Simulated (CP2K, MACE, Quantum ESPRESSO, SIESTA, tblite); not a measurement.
# Binding in WSe2 on Au(111) (57 atoms), from plane waves to learned potentials

Aim: the interaction energy between the parts of WSe2 on Au(111) (57 atoms) at a plane-wave level, and what other programs and methods make of it.

Results are calculated, not measured.

## 1. The structure

The cell holds 57 atoms (36 Au, 7 W and 14 Se), with edges of 8.78, 8.78 and 28.52 Å. Recipe: 1 layer(s) of WSe2 at its own lattice constant on a slab of Au(111) strained in the plane by up to 0.5 % to a common cell of 67 Å^2; gaps of 2.95 Å as starting values, 15 Å of vacuum, lowest layers held; not relaxed, displaced by a Gaussian of 0.01 Å. Lattice constants are starting values near those of PBE. Regions: Au(111), 36 atoms; WSe2, 21 atoms.

## 2. The reference input

Quantum ESPRESSO 7.5: Kohn-Sham DFT, PBE+D3(BJ), SSSP efficiency 1.3.0 pseudopotentials, plane waves. Its input, pw.in, for the unchanged cell:

```
&control
  calculation = 'scf'
  pseudo_dir = './pseudo'
  outdir = './tmp'
  disk_io = 'none'
  tprnfor = .true.
/
&system
  ibrav = 0
  nat = 57
  ntyp = 3
  ecutwfc = 50
  ecutrho = 400
  nosym = .true.
  occupations = 'smearing'
  smearing = 'fd'
  degauss = 0.003675
  vdw_corr = 'dft-d3'
  dftd3_version = 4
  dftd3_threebody = .false.
/
&electrons
  conv_thr = 2.9e-07
  electron_maxstep = 100
  mixing_beta = 0.2
  mixing_mode = 'local-TF'
  diagonalization = 'david'
/
ATOMIC_SPECIES
Au 196.967 Au.upf
W 183.840 W.upf
Se 78.971 Se.upf
CELL_PARAMETERS angstrom
8.78389 -0.00000 0.00000
4.39195 7.60708 0.00000
0.00000 0.00000 28.51533
ATOMIC_POSITIONS crystal
Au 0.78003 0.44364 0.26283
Au 0.66488 0.66780 0.34644
Au 0.55804 0.55455 0.43158
Au 0.77653 0.44637 0.51498
[... 51 atom lines left out ...]
Se 0.95153 0.81082 0.73706
Se 0.95612 0.80703 0.61893
K_POINTS gamma
```

```console
$ OMP_NUM_THREADS=1 mpirun -np 4 pw.x -in pw.in > output.txt
```

Run time: 12 min. Hardware: 4 MPI ranks of Arm Neoverse V2, shared host; peak memory 7.2 GiB; 48 min of CPU time.

It converged with an r.m.s. force component of 0.19 eV/Å.

## 3. The levels

The levels share the cells and solve them as single points, though not every level runs every cell. CPU time is summed over a level's finished runs, on a host shared with the other runs, so it is rough; the force column is the median over cells of the r.m.s. difference of force components from the reference.

```
                       level                      basis or training data  k-points  runs finished  CPU time  peak memory (GiB)  force difference (meV/Å)
              QE, PBE+D3(BJ)     plane waves, SSSP efficiency, 50/400 Ry         Γ         7 of 7     4.9 h                7.2                 reference
CP2K double zeta, PBE+D3(BJ)  DZVP-MOLOPT-SR, GTH-PBE potentials, 600 Ry         Γ         7 of 7         -                  -                        97
             tblite GFN1-xTB  tight binding with its own dispersion term         Γ         7 of 7         -                  -                       281
           MACE MP-0b2 small          trained on PBE(+U) plane-wave data         -         7 of 7         -                  -                       231
          MACE MP-0b3 medium          trained on PBE(+U) plane-wave data         -         7 of 7         -                  -                       231
```

The reference's own r.m.s. force component runs from 189 to 240 meV/Å over these cells.

## 4. Interaction energy

Whole cell less its two parts, each frozen at its place in the whole and solved in the same cell at the same level, so that each level's energy zero cancels. The face is 66.82 Å²; the nearest atoms of the two parts stand 3.01 Å apart. Counterpoise: each part solved again with the other's basis functions left in place, without its atoms.

```csv
level,interaction (eV),per area (meV/Å²),with counterpoise (meV/Å²),pairwise dispersion term (meV/Å²),the rest (meV/Å²),"net force on the upper part, outwards (eV/Å)"
"QE, PBE+D3(BJ)",-4.592,-68.7,-,-52.2,-16.5,-2.89
"CP2K double zeta, PBE+D3(BJ)",-4.552,-68.1,-65.8,-51.8,-16.4,-2.60
tblite GFN1-xTB,-4.461,-66.8,-,-,-,-3.07
MACE MP-0b2 small,-0.935,-14.0,-,-,-,0.38
MACE MP-0b3 medium,0.821,12.3,-,-,-,0.67
```

The rest is the uncorrected interaction less the dispersion term. Worked for the reference: -158039.1240 eV for the whole, less -134552.8864 and -23481.6457 eV for the parts, leaves -4.5919 eV; over 66.82 Å² that is -68.7 meV/Å², or -1.10 J/m².

## 5. Moving the upper part

The upper part is moved rigidly along the normal; energies are in meV/Å², less that of the unmoved cell at the same level, with no counterpoise.

```csv
level,-0.3 Å,+0.4 Å,+1.2 Å,+3 Å
"QE, PBE+D3(BJ)",-9.88,16.98,39.71,59.36
"CP2K double zeta, PBE+D3(BJ)",-7.51,16.21,-,-
tblite GFN1-xTB,-10.46,18.39,43.14,63.01
MACE MP-0b2 small,6.68,1.22,9.42,13.99
MACE MP-0b3 medium,6.64,-2.21,-6.94,-12.29
```

## 6. Outcome

With plane waves (PBE+D3(BJ)) the parts bind by 68.7 meV/Å² at this geometry: the dispersion term gives -52.2 and the rest -16.5 meV/Å². The reference's net force on the upper part is 2.9 eV/Å towards the lower one, so its minimum lies at another spacing. CP2K double zeta, PBE+D3(BJ) gives -68.1 meV/Å²; counterpoise takes 2.3 off the binding and leaves -65.8, farther from the reference.

CP2K double zeta, PBE+D3(BJ) shares the reference's dispersion term within 1 meV/Å², so agreement with it tests only the rest. The net force on the upper part has the other sign in MACE MP-0b2 small and MACE MP-0b3 medium. The learned potentials give -14.0 (MACE MP-0b2 small) and 12.3 (MACE MP-0b3 medium) meV/Å². They carry no dispersion term, so the fair yardstick is the reference without it, -16.5 meV/Å². MACE MP-0b3 medium lies over 10 meV/Å² from it. tblite GFN1-xTB gives -66.8 meV/Å², 0.97 times the reference. Among the positions run, the reference is lowest at -0.3 Å, an end of the range; MACE MP-0b2 small at the unmoved cell and MACE MP-0b3 medium at +3 Å.

**Limits.** The parts are frozen, so their deformation isn't counted. Without counterpoise, atom-centred bases tend to overbind, since each part borrows the other's functions; counterpoise can overcorrect a small basis. The parts also feel their periodic images across the vacuum, and no dipole correction is made. No level relaxed the geometry, so these aren't equilibrium binding energies. The reference samples only Γ, in a cell whose shortest periodic width is 8 Å. Spin–orbit coupling is left out, which matters for the levels of the heavy elements. The reference isn't exact: its cutoffs and mesh weren't converged further here. The learned potentials mimic data converged in k, so the sampling error of the reference's coarse mesh counts against them here, while programs on the same mesh share it. CP2K warns in some runs that its smearing reaches the highest orbitals computed, so too few empty orbitals were added. The reference has no spin polarisation, so local moments can't form. Where levels are smeared, the DFT runs use Fermi–Dirac occupations at 580 K (0.05 eV), and energies are free energies.

[Logs are printed without paths, hosts, clocks, repeated set-up lines and the standing remarks that a program may print on its own settings, such as how far it seeks lower states.]

[Hosts, paths, dates, database ids (printed as entryN), source tags and the programs' standing remarks are cut or masked in the printed files.]
